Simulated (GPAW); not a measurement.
# STM contrast on MoGe2As4 monolayer

Aim: Tersoff-Hamann images of MoGe2As4 monolayer at several biases.

Program: GPAW 26.7.0. Level of theory: GPAW, PAW setups; layer in a repeated cell with vacuum, relaxation of atoms and in-plane cell, in the first sound run; inputs show where later runs differ. Results are calculated unless marked as measured.

### Step 1. The structure

The cell holds 7 atoms: 4 As, 2 Ge and 1 Mo. Its edges and angles: a = 3.730 Å, b = 3.730 Å, c = 27.119 Å, α = 90.0°, β = 90.0°, γ = 120.0°. Vacuum lies along c.

### Step 2. Relaxation

The atoms are relaxed first, since the surface dipole, and with it the work function, follows the positions of the outer layers.

run.py reads:

```python
import json
import numpy as np
from ase import Atoms
from ase.filters import FrechetCellFilter
from ase.optimize import BFGS
from gpaw import GPAW, PW

slab = Atoms(
    ['As', 'Ge', 'As', 'Mo', 'As', 'Ge', 'As'],
    positions=[
        [0.00000, 0.00000, 9.00000],
        [-0.00000, 2.15352, 9.86300],
        [-0.00000, 2.15352, 12.18300],
        [0.00000, 0.00000, 13.55977],
        [-0.00000, 2.15352, 14.93654],
        [-0.00000, 2.15352, 17.25654],
        [0.00000, 0.00000, 18.11954]],
    cell=[[3.73, 0.0, 0.0], [-1.865, 3.23027, 0.0], [0.0, 0.0, 27.1195]],
    pbc=[True, True, True])

slab.calc = GPAW(mode=PW(600), xc='PBE', kpts={'size': (9, 9, 1), 'gamma': True},
                 occupations={'name': 'fermi-dirac', 'width': 0.05}, nbands='200%',
                 convergence={'density': 1e-05}, maxiter=200,
                 symmetry={'tolerance': 1e-3}, txt='slab.txt')
result = {}
# The in-plane cell is free; stress needs a cell that repeats along all three vectors
path = []
opt = BFGS(FrechetCellFilter(slab, mask=[1, 1, 0, 0, 0, 1]), maxstep=0.2)
opt.attach(lambda: path.append((slab.get_potential_energy(), slab.positions.tolist(), slab.get_forces().tolist())))
result['relaxed'] = bool(opt.run(fmax=0.02, steps=45))
result['path'] = path
result['cell'] = slab.cell.tolist()
print('in-plane lattice', slab.cell.cellpar().round(4)[[0, 1, 5]])
energy = slab.get_potential_energy()
fermi = slab.calc.get_fermi_level()
v = slab.calc.get_electrostatic_potential().mean((0, 1)) - fermi
n = slab.calc.get_pseudo_density().mean((0, 1))
L = slab.cell[2, 2]
z = np.arange(len(v)) * L / len(v)
low, high = slab.positions[:, 2].min(), slab.positions[:, 2].max()
below, above = np.interp([low - 6.8, high + 6.8], z, v)
slopes = [np.interp(x, z, np.gradient(v, z)) for x in (low - 6.8, high + 6.8)]
eps = np.array([[slab.calc.get_eigenvalues(k, s) for k in range(len(slab.calc.get_ibz_k_points()))]
                for s in range(slab.calc.get_number_of_spins())]) - fermi
top, bottom = eps[eps < 0].max(), eps[eps > 0].min()
dipole = slab.get_dipole_moment()[2]
print(f'energy {energy:.4f} eV, Fermi level {fermi:.4f} eV, dipole {dipole:.5f} e A')
print(f'potential 6.8 A off the faces, from the Fermi level: lower {below:.4f} eV, upper {above:.4f} eV')
print(f'slope of the potential there: lower {slopes[0]:.5f}, upper {slopes[1]:.5f} eV/A')
print(f'nearest levels on the mesh: {top:.4f} and {bottom:.4f} eV')
print('magnetic moment', round(slab.get_magnetic_moment(), 3))
result.update(energy=energy, fermi=fermi, dipole=dipole, below=below, above=above, slopes=slopes, edges=[top, bottom],
              z=z.tolist(), v=v.tolist(), n=n.tolist(), positions=slab.positions.tolist(),
              forces=slab.get_forces(apply_constraint=False).tolist(), moments=slab.get_magnetic_moments().tolist())
json.dump(result, open('result.json', 'w'))
```

On the command line:

```bash
$ OMP_NUM_THREADS=1 OPENBLAS_NUM_THREADS=1 python run.py
```

What it wrote:

```text
Step          Energy          fmax
BFGS:    0      -38.064247        2.973107
BFGS:    1      -38.345273        2.465489
BFGS:    2      -38.816394        1.597248
BFGS:    3      -38.877194        1.257506
BFGS:    4      -39.104611        1.007587
BFGS:    5      -39.198693        1.020989
BFGS:    6      -39.262777        0.716386
BFGS:    7      -39.289178        0.372434
BFGS:    8      -39.307058        0.379214
BFGS:    9      -39.317617        0.355600
BFGS:   10      -39.325991        0.329329
BFGS:   11      -39.338526        0.328069
BFGS:   12      -39.349595        0.175392
BFGS:   13      -39.353306        0.052111
BFGS:   14      -39.353806        0.007593
in-plane lattice [  3.6824   3.6824 120.    ]
energy -39.3536 eV, Fermi level 0.6616 eV, dipole 0.00252 e A
potential 6.8 A off the faces, from the Fermi level: lower 4.7165 eV, upper 4.7148 eV
slope of the potential there: lower 0.00041, upper 0.00066 eV/A
nearest levels on the mesh: -0.2681 and 0.2420 eV
magnetic moment 0.0
```

It took 40 min on 1 thread of Arm Neoverse V1, shared host; peak memory 0.67 GiB.

Numbers from this step:

```
dipole along the normal                    : 0.002516 e·Å
levels nearest the Fermi level on the mesh : -0.2681, 0.2420 eV from the Fermi level
```

The electrostatic potential energy of an electron (without an applied field's), less the Fermi level, planar mean oscillates, so the rows of the table below give means over windows of 1.86 Å about each position, cut where the curve ends. Its maxima inside the range that stand out by 2 % of the span (Å: eV): 9.1: -8.81, 10.9: 2.00, 12.8: -6.00, 14.3: -6.00, 16.2: 2.00, 18.1: -8.82. Its minima: 8.5: -14.0, 9.6: -13.5, 12.1: -12.8, 13.6: -16.4, 15.0: -12.8, 17.5: -13.5, 18.6: -14.0.

Electrostatic potential energy of an electron (without an applied field's), less the Fermi level, planar mean against z; means over each step:

| z (Å) | electrostatic potential energy of an electron (without an applied field's), less the Fermi level, planar mean (eV) |
| --- | --- |
| 0.93 | 4.72 |
| 2.79 | 4.72 |
| 4.65 | 4.71 |
| 6.51 | 4.23 |
| 8.37 | -7.79 |
| 10.23 | -4.64 |
| 12.09 | -7.03 |
| 13.95 | -10.8 |
| 15.81 | -3.17 |
| 17.67 | -9.65 |
| 19.53 | -1.80 |
| 21.39 | 4.66 |
| 23.25 | 4.71 |
| 25.11 | 4.71 |
| 26.97 | 4.72 |

The pseudo valence density, planar mean oscillates, so the rows of the table below give means over windows of 1 Å about each position, cut where the curve ends. Its maxima inside the range that stand out by 2 % of the span (Å: e/Å³): 8.0: 0.249, 9.0: 0.415, 10.2: 0.215, 11.7: 0.243, 13.6: 1.23, 15.4: 0.243, 16.9: 0.216, 18.1: 0.415, 19.2: 0.249. Its minima: 8.5: 0.179, 9.7: 0.0561, 10.8: 0.114, 12.0: 0.168, 15.1: 0.168, 16.3: 0.114, 17.5: 0.0561, 18.6: 0.179.

Table of pseudo valence density, planar mean by z; means over each step:

z (Å), pseudo valence density, planar mean (e/Å³) and a bar:
```
        4       0.00 
        5       0.00 
        6       0.00 
        7       0.04 ##
        8       0.20 ########
        9       0.32 #############
       10       0.15 ######
       11       0.14 ######
       12       0.23 ##########
       13       0.63 ##########################
       14       0.72 ##############################
       15       0.25 ##########
       16       0.16 ######
       17       0.16 #######
       18       0.31 #############
       19       0.21 #########
       20       0.06 ##
       21       0.00 
       22       0.00 
       23       0.00
```

The relaxation lowered the energy of the cell by 1.29 eV (energies extrapolated to zero smearing; the optimiser's log prints free energies). The largest force left on a free atom is 0.0076 eV/Å.

### Step 3. Plane waves, PBE

With the geometry fixed, the planar mean of the potential gives the vacuum level on each side.

This step: GPAW, PAW setups; slab in vacuum (GPAW 26.7.0).

The cell differs from the one that the last finished run ended in (c 27.119 → 28.227 Å).

run.py reads:

```python
import json
import numpy as np
from ase import Atoms
from ase.dft.stm import STM
from gpaw import GPAW, PW

slab = Atoms(
    ['As', 'Ge', 'As', 'Mo', 'As', 'Ge', 'As'],
    positions=[
        [0.00000, -0.00000, 9.00000],
        [-0.00000, 2.12604, 10.18779],
        [-0.00000, 2.12604, 12.64852],
        [0.00000, -0.00000, 14.11343],
        [-0.00000, 2.12604, 15.57835],
        [-0.00000, 2.12604, 18.03908],
        [-0.00000, 0.00000, 19.22687]],
    cell=[[3.68241, 0.0, 0.0], [-1.8412, 3.18905, 0.0], [0.0, 0.0, 28.2269]],
    pbc=[True, True, False])

slab.calc = GPAW(mode=PW(400), xc='PBE', kpts={'size': (9, 9, 1), 'gamma': True},
                 occupations={'name': 'fermi-dirac', 'width': 0.05}, nbands='200%',
                 convergence={'density': 1e-05}, maxiter=200,
                 poissonsolver={'dipolelayer': 'xy'},
                 symmetry={'tolerance': 1e-3}, txt='slab.txt')
result = {}
energy = slab.get_potential_energy()
fermi = slab.calc.get_fermi_level()
v = slab.calc.get_electrostatic_potential().mean((0, 1)) - fermi
n = slab.calc.get_pseudo_density().mean((0, 1))
L = slab.cell[2, 2]
z = np.arange(len(v)) * L / len(v)
low, high = slab.positions[:, 2].min(), slab.positions[:, 2].max()
below, above = np.interp([low - 6.8, high + 6.8], z, v)
slopes = [np.interp(x, z, np.gradient(v, z)) for x in (low - 6.8, high + 6.8)]
eps = np.array([[slab.calc.get_eigenvalues(k, s) for k in range(len(slab.calc.get_ibz_k_points()))]
                for s in range(slab.calc.get_number_of_spins())]) - fermi
top, bottom = eps[eps < 0].max(), eps[eps > 0].min()
dipole = slab.get_dipole_moment()[2]
print(f'energy {energy:.4f} eV, Fermi level {fermi:.4f} eV, dipole {dipole:.5f} e A')
print(f'potential 6.8 A off the faces, from the Fermi level: lower {below:.4f} eV, upper {above:.4f} eV')
print(f'slope of the potential there: lower {slopes[0]:.5f}, upper {slopes[1]:.5f} eV/A')
print(f'nearest levels on the mesh: {top:.4f} and {bottom:.4f} eV')
print('magnetic moment', round(slab.get_magnetic_moment(), 3))
result.update(energy=energy, fermi=fermi, dipole=dipole, below=below, above=above, slopes=slopes, edges=[top, bottom],
              z=z.tolist(), v=v.tolist(), n=n.tolist(), positions=slab.positions.tolist(),
              forces=slab.get_forces(apply_constraint=False).tolist(), moments=slab.get_magnetic_moments().tolist())

# Images need the states of the whole zone, up to time reversal
slab.calc = slab.calc.fixed_density(symmetry={'point_group': False}, txt='states.txt', nbands='260%',
                                    convergence={'bands': 'CBM+0.8'})
stm = STM(slab)
result['stm'] = []
for bias in [-0.5, 0.5]:
    height = high + 3.5
    current = stm.get_averaged_current(bias, height)
    x, y, h = stm.scan(bias, current)
    i, f = divmod(height / L * stm.ldos.shape[2], 1)
    I = abs((1 - f) * stm.ldos[:, :, int(i)] + f * stm.ldos[:, :, int(i) + 1])
    print(f'bias {bias} V: mean current at 3.5 A {current:.4e}, corrugation {np.ptp(h):.4f} A')
    result['stm'].append(dict(bias=bias, current=current, h=(h - high).tolist(), I=I.tolist()))
json.dump(result, open('result.json', 'w'))
```

What it wrote:

```text
energy -39.3194 eV, Fermi level 0.4508 eV, dipole 0.00093 e A
potential 6.8 A off the faces, from the Fermi level: lower 4.7100 eV, upper 4.7215 eV
slope of the potential there: lower -0.00019, upper 0.00019 eV/A
nearest levels on the mesh: -0.2678 and 0.2417 eV
magnetic moment 0.0
bias -0.5 V: mean current at 3.5 A 5.2518e-06, corrugation 0.1769 A
bias 0.5 V: mean current at 3.5 A 4.8249e-07, corrugation 0.3774 A
```

Run time: 4.7 min. Hardware: 1 thread; peak memory 0.61 GiB.

This step gave:

- dipole along the normal: 9.31e-4 e·Å
- levels nearest the Fermi level on the mesh: -0.2678, 0.2417 eV from the Fermi level
- upper work function: 4.721 eV
- lower work function: 4.710 eV
- corrugation -0.5: 0.1769 Å
- corrugation 0.5: 0.3774 Å
- upper ionisation energy: 4.989 eV

The electrostatic potential energy of an electron (without an applied field's), less the Fermi level, planar mean oscillates, so the rows of the table below give means over windows of 1.78 Å about each position, cut where the curve ends. Its maxima inside the range that stand out by 2 % of the span (Å: eV): 9.6: -8.82, 11.4: 1.99, 13.3: -6.02, 14.9: -6.01, 16.8: 1.99, 18.6: -8.81. Its minima: 9.0: -13.9, 10.1: -13.5, 12.6: -12.8, 14.1: -16.5, 15.6: -12.8, 18.1: -13.5, 19.2: -13.9.

Electrostatic potential energy of an electron (without an applied field's), less the Fermi level, planar mean against z; means over each step:

| z (Å) | electrostatic potential energy of an electron (without an applied field's), less the Fermi level, planar mean (eV) |
| --- | --- |
| 0.89 | 4.71 |
| 2.67 | 4.71 |
| 4.45 | 4.71 |
| 6.23 | 4.66 |
| 8.01 | -0.319 |
| 9.79 | -11.0 |
| 11.57 | -1.41 |
| 13.35 | -10.8 |
| 15.13 | -9.69 |
| 16.91 | -1.31 |
| 18.69 | -11.4 |
| 20.47 | 1.84 |
| 22.25 | 4.70 |
| 24.03 | 4.72 |
| 25.81 | 4.72 |
| 27.59 | 4.72 |

The pseudo valence density, planar mean oscillates, so the rows of the table below give means over windows of 1.05 Å about each position, cut where the curve ends. Its maxima inside the range that stand out by 2 % of the span (Å: e/Å³): 8.6: 0.252, 9.6: 0.419, 10.7: 0.223, 12.1: 0.236, 14.0: 1.17, 16.1: 0.236, 17.6: 0.223, 18.6: 0.419, 19.7: 0.252. Its minima: 9.0: 0.172, 10.2: 0.0584, 11.3: 0.115, 12.5: 0.174, 15.7: 0.174, 16.9: 0.115, 18.0: 0.0584, 19.2: 0.172.

Table of pseudo valence density, planar mean by z; means over each step:

z (Å), pseudo valence density, planar mean (e/Å³) and a bar:
```
     4.73       0.00 
     5.78       0.00 
     6.83       0.01 
     7.88       0.09 ###
     8.93       0.25 ########
     9.98       0.24 ########
    11.03       0.16 #####
    12.08       0.19 ######
    13.13       0.36 ############
    14.18       0.89 ##############################
    15.23       0.32 ###########
    16.28       0.18 ######
    17.33       0.16 #####
    18.38       0.27 #########
    19.43       0.23 ########
    20.48       0.07 ##
    21.53       0.00 
    22.58       0.00 
    23.63       0.00
```

Tip height over the top atom over a1 and a2. Sample bias -0.5 V, constant current at the mean current 3.5 Å over the top atom.

Values in Å, 12 rows by 16 columns, each cell a mean:
```
3.58 3.58 3.56 3.54 3.51 3.49 3.46 3.45 3.45 3.47 3.50 3.52 3.55 3.57 3.58 3.58
3.57 3.56 3.54 3.51 3.49 3.46 3.44 3.44 3.45 3.47 3.50 3.53 3.55 3.56 3.57 3.57
3.54 3.52 3.50 3.47 3.45 3.43 3.42 3.43 3.45 3.47 3.50 3.52 3.54 3.55 3.55 3.55
3.51 3.49 3.47 3.45 3.43 3.41 3.41 3.43 3.45 3.47 3.49 3.51 3.52 3.53 3.53 3.52
3.47 3.46 3.44 3.43 3.42 3.42 3.42 3.44 3.45 3.47 3.48 3.49 3.49 3.49 3.49 3.48
3.46 3.45 3.45 3.44 3.44 3.44 3.44 3.45 3.46 3.46 3.46 3.46 3.46 3.46 3.46 3.46
3.47 3.47 3.47 3.48 3.48 3.47 3.47 3.46 3.46 3.45 3.44 3.44 3.44 3.44 3.45 3.46
3.49 3.50 3.51 3.51 3.51 3.50 3.49 3.47 3.46 3.44 3.43 3.43 3.44 3.45 3.46 3.48
3.53 3.54 3.54 3.54 3.53 3.52 3.50 3.48 3.46 3.44 3.43 3.44 3.46 3.48 3.50 3.52
3.56 3.57 3.56 3.56 3.55 3.53 3.50 3.48 3.46 3.44 3.45 3.46 3.48 3.51 3.53 3.55
3.58 3.58 3.58 3.56 3.55 3.53 3.50 3.47 3.46 3.46 3.47 3.49 3.51 3.54 3.56 3.57
3.58 3.58 3.57 3.56 3.54 3.51 3.49 3.47 3.46 3.46 3.48 3.51 3.53 3.55 3.57 3.58
```
Columns: a1 from 0 to 0.944; rows upwards: a2 from 0 to 0.944.

Local density of states summed over the bias window over a1 and a2. Sample bias -0.5 V, constant height 3.5 Å over the top atom.

Ten even steps from '0' (4.39 × 1e-6 arbitrary) to '9' (6.68 × 1e-6 arbitrary):
```
998754321123457899
987643211123467899
876432100123467888
654321000123456777
543210000123455665
332100000123344544
221000000122333333
111000001112222222
111111111111111111
122222221111111111
233333322110000112
344444332110001123
556655432110011234
677765432110112345
888876532111123567
999876432111234678
999875432112345789
999865321112356899
```
Columns: a1 from 0 to 0.944; rows upwards: a2 from 0 to 0.944.

Tip height over the top atom over a1 and a2. Sample bias 0.5 V, constant current at the mean current 3.5 Å over the top atom.

Ten even steps from '0' (3.29 Å) to '9' (3.66 Å):
```
334556677776655433
345567788877655433
455678899887655433
456789999987654434
567899999987654444
567899999876543334
678999999876433334
678999998765322235
678899887653211235
677888776531101135
667777665310000135
566666543210001234
555555432100001234
455544332110112334
444444332211223344
333334333333333433
333344445555444433
233445566666554433
```
Columns: a1 from 0 to 0.944; rows upwards: a2 from 0 to 0.944.

Local density of states summed over the bias window over a1 and a2. Sample bias 0.5 V, constant height 3.5 Å over the top atom.

Values in units of 1e-7 arbitrary, 12 rows by 16 columns, each cell a mean:
```
3.7 4.0 4.4 4.8 5.3 5.7 6.0 6.1 6.1 5.9 5.6 5.1 4.6 4.2 3.9 3.7
4.0 4.4 5.0 5.6 6.1 6.6 6.9 6.9 6.8 6.4 5.8 5.3 4.7 4.2 3.9 3.8
4.5 5.1 5.8 6.5 7.1 7.5 7.6 7.5 7.1 6.5 5.8 5.1 4.5 4.1 4.0 4.1
4.8 5.6 6.4 7.1 7.5 7.7 7.7 7.5 7.0 6.3 5.4 4.7 4.2 4.0 4.0 4.2
5.2 6.0 6.7 7.3 7.6 7.6 7.4 6.9 6.2 5.5 4.7 4.0 3.7 3.6 3.8 4.4
5.2 6.0 6.7 7.1 7.3 7.2 6.8 6.1 5.3 4.6 4.0 3.5 3.3 3.4 3.8 4.5
5.2 5.9 6.3 6.4 6.4 6.2 5.7 5.0 4.3 3.6 3.2 2.9 3.0 3.3 3.8 4.4
5.0 5.4 5.6 5.7 5.5 5.2 4.7 4.2 3.6 3.1 2.8 2.8 2.9 3.3 3.8 4.4
4.5 4.7 4.8 4.7 4.5 4.2 3.9 3.6 3.2 3.0 2.9 3.0 3.2 3.5 3.8 4.2
4.2 4.2 4.2 4.2 4.1 4.0 3.7 3.5 3.4 3.3 3.3 3.4 3.5 3.7 4.0 4.1
3.8 3.8 3.8 3.9 4.0 4.1 4.1 4.1 4.1 4.1 4.1 4.0 4.0 4.0 3.9 3.8
3.6 3.7 3.8 4.1 4.3 4.6 4.8 4.9 4.9 4.9 4.8 4.6 4.3 4.1 3.9 3.7
```
Columns: a1 from 0 to 0.944; rows upwards: a2 from 0 to 0.944.

The layer is gapped, so the Fermi level lies somewhere inside the gap, set by smearing and numerics, and these work functions are no property of the material; the band edges below the vacuum level are. The potential is flat to 1.9e-4 eV/Å where it is read, so the vacuum is wide enough.

### Step 4. A changed run

One more run, with changed settings.

Edit run.py of step 3 so:

```diff
@@ -3,4 +3,3 @@
 from ase import Atoms
-from ase.dft.stm import STM
-from gpaw import GPAW, PW
+from gpaw import GPAW
 
@@ -19,5 +18,5 @@
 
-slab.calc = GPAW(mode=PW(400), xc='PBE', kpts={'size': (9, 9, 1), 'gamma': True},
+slab.calc = GPAW(mode='fd', h=0.4, xc='PBE', kpts={'size': (9, 9, 1), 'gamma': True},
                  occupations={'name': 'fermi-dirac', 'width': 0.05}, nbands='200%',
-                 convergence={'density': 1e-05}, maxiter=200,
+                 convergence={'density': 1e-05}, maxiter=75,
                  poissonsolver={'dipolelayer': 'xy'},
@@ -46,16 +45,2 @@
               forces=slab.get_forces(apply_constraint=False).tolist(), moments=slab.get_magnetic_moments().tolist())
-
-# Images need the states of the whole zone, up to time reversal
-slab.calc = slab.calc.fixed_density(symmetry={'point_group': False}, txt='states.txt', nbands='260%',
-                                    convergence={'bands': 'CBM+0.8'})
-stm = STM(slab)
-result['stm'] = []
-for bias in [-0.5, 0.5]:
-    height = high + 3.5
-    current = stm.get_averaged_current(bias, height)
-    x, y, h = stm.scan(bias, current)
-    i, f = divmod(height / L * stm.ldos.shape[2], 1)
-    I = abs((1 - f) * stm.ldos[:, :, int(i)] + f * stm.ldos[:, :, int(i) + 1])
-    print(f'bias {bias} V: mean current at 3.5 A {current:.4e}, corrugation {np.ptp(h):.4f} A')
-    result['stm'].append(dict(bias=bias, current=current, h=(h - high).tolist(), I=I.tolist()))
 json.dump(result, open('result.json', 'w'))
```

What it wrote:

```text
energy -38.5979 eV, Fermi level -4.8020 eV, dipole -0.00070 e A
potential 6.8 A off the faces, from the Fermi level: lower 4.7962 eV, upper 4.8077 eV
slope of the potential there: lower -0.00000, upper 0.00000 eV/A
nearest levels on the mesh: -0.2493 and 0.2061 eV
magnetic moment 0.0
```

The job ended after 28 s (1 thread; peak memory 0.18 GiB).

The run finished. A setting was moved off its sound value on purpose, so it serves as a test and not as the result.

The fault put into the input: a grid far too coarse (mode = "fd" and h = 0.4).

The two runs compared:

| quantity | this run | sound run | difference |
| --- | --- | --- | --- |
| upper work function (eV) | 4.8077 | 4.7215 | 0.0862 |
| lower work function (eV) | 4.7962 | 4.7100 | 0.0862 |
| upper ionisation energy (eV) | 5.0570 | 4.9893 | 0.0677 |

The two runs differ clearly in the lower work function: 4.80 eV against 4.71 eV.

### Step 5. What came out

```
work function, upper and lower face (Fermi level placed in the gap by the smearing) : 4.721 and 4.710 eV
ionisation energy from the upper face (highest filled level on the mesh)            : 4.99 eV
electron affinity from the upper face (lowest empty Kohn-Sham level on the mesh)    : 4.48 eV
dipole along the normal                                                             : 9.3e-4 e Å, near the numerical noise
corrugation at -0.5 V                                                               : 0.177 Å
corrugation at 0.5 V                                                                : 0.377 Å
```

In words: The corrugation at constant current is largest at 0.5 V, where the tip height varies by 0.38 Å over the cell. Negative sample bias images filled states, positive bias empty ones. The levels nearest the Fermi level on the mesh lie 0.509 eV apart, so the slab is gapped there: the smearing puts the Fermi level inside the gap, and from either face the ionisation energy is the work function plus 0.27 eV. Both are Kohn-Sham levels on the mesh, and semilocal gaps are too small, so the affinity tends to come out too large and the ionisation energy too small. The images are of Tersoff-Hamann type: an s-wave tip, no tip-sample forces, heights closer than in a microscope. Biases count from a Fermi level whose place in the gap is arbitrary, so only their reach past the band edges has a meaning. The small printed dipole stands for a step of -14 meV from the lower to the upper face, and the probes find 11 meV; values this small are near the numerical noise of both. The layer's cell and atoms come from the relaxation; spin-orbit coupling and temperature are left out.

[Logs are printed without paths, hosts, clocks, repeated set-up lines and the standing remarks that a program may print on its own settings, such as how far it seeks lower states.]

[Hosts, paths, dates, database ids (printed as entryN), source tags and the programs' standing remarks are cut or masked in the printed files.]
